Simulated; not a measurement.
### InAsOs5: relaxing a made-up structure

Symmetry: P4/mmm, No. 123, tetragonal system. The conventional cell has a = 4.052 Å, b = 4.052 Å, c = 6.579 Å, α = 90.00°, β = 90.00°, γ = 90.00°. Nearest to Os lie 8 Os at 2.77 Å and 4 In at 2.87 Å. Os has 2 As at 2.46 Å and 2 In at 2.77 Å and 3 Os at 2.77 to 2.79 Å nearest. Nearest to In lie 12 Os at 2.77 to 2.87 Å. Nearest to As lie 8 Os at 2.46 Å. Farther neighbours are not listed.

```
method               : DFT, PBEsol, plane-wave PAW, files of the set soft_1, scalar-relativistic, no spin, cell and ions relaxed at zero pressure; PAW set soft_1 (and 1 further level or step)
program              : unnamed code
settings of one run  : cutoff 420 eV, 7×7×4 k-mesh, Fermi-Dirac occupations, smearing width 0.05 eV, PAW set soft 1
cost                 : 2 runs, 28 s in all on 4 threads of Arm Neoverse V2, shared host (the runs of this entry)
notes                : Bands cross the Fermi level, so it is a metal or semimetal at this level. Spin-orbit coupling is left out, which can matter for elements this heavy. The runs have no spin, and magnetism wasn’t tested.
space group, relaxed : P4/mmm
conventional cell    : a = 4.052, b = 4.052, c = 6.579 Å; α = 90.0°, β = 90.0°, γ = 90.0°
volume per atom      : 15.43 Å³ (guess 15.60)
```

InAsOs5 relaxes to P4/mmm with a = 4.052, b = 4.052 and c = 6.579 Å. The guessed volume was near the relaxed one.

[Logs are printed without paths, hosts, clocks, repeated set-up lines and the standing remarks that a program may print on its own settings, such as how far it seeks lower states.]

[Hosts, paths, dates, database ids (printed as entryN), source tags and the programs' standing remarks are cut or masked in the printed files.]
